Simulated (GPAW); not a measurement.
### Screening of a field by honeycomb PN monolayer

The cell holds 2 atoms: 1 N and 1 P. Cell: a = 2.702 Å, b = 2.702 Å, c = 16.881 Å, α = 90.0°, β = 90.0°, γ = 120.0°. Vacuum lies along c.

```
N P
1.0
     2.70205    0.00000    0.00000
    -1.35103    2.34005    0.00000
     0.00000    0.00000   16.88090
N P
1 1
Direct
  0.66667 0.33333 0.47391
  0.33333 0.66667 0.52609
```

```
method                                                                              : GPAW, PAW setups; slab in vacuum (and 2 further levels or steps)
program                                                                             : GPAW 26.7.0
settings of one run                                                                 : mode pw, cutoff 500 eV, PBE, k mesh (12, 12), fermi-dirac smearing, smearing width 0.05 eV, nbands 160, dipole on, probe 5.8 Å, vac 8 Å
cost                                                                                : 10 runs, 2.8 min in all on 1 thread of Arm Neoverse V2, shared host (the runs of this entry)
notes                                                                               : The levels nearest the Fermi level on the mesh lie 1.91 eV apart, so the slab is gapped there: the smearing puts the Fermi level inside the gap, and from either face the ionisation energy is the work function plus 1.00 eV. Both are Kohn-Sham levels on the mesh, and semilocal gaps are too small, so the affinity tends to come out too large and the ionisation energy too small. The relaxation of atoms and cell ran in a fully periodic cell without the dipole layer, so the atoms of this polar layer felt a small spurious field. The layer’s cell and atoms come from the relaxation; spin-orbit coupling and temperature are left out.
work function, upper and lower face (Fermi level placed in the gap by the smearing) : 5.706 and 6.456 eV
ionisation energy from the upper face (highest filled level on the mesh)            : 6.70 eV
electron affinity from the upper face (lowest empty Kohn-Sham level on the mesh)    : 4.79 eV
dipole along the normal                                                             : 0.0263 e Å
induced dipole per field                                                            : 0.104 e Å per V/Å
out-of-plane polarisability per area, α/(ε0 A)                                      : 2.97 Å
```

The field induces 0.104 e Å per V/Å, a polarisable thickness α/(ε0 A) of 2.97 Å beside 0.881 Å between the outermost nuclei. A perfect conductor would give the distance between its two image planes; a dielectric of thickness t gives t(1 - 1/ε). The two faces differ by 0.75 eV, the step that the slab's dipole makes (e p/(ε0 A) gives 0.75 eV), so the dipole layer is needed.

[Logs are printed without paths, hosts, clocks, repeated set-up lines and the standing remarks that a program may print on its own settings, such as how far it seeks lower states.]

[Hosts, paths, dates, database ids (printed as entryN), source tags and the programs' standing remarks are cut or masked in the printed files.]
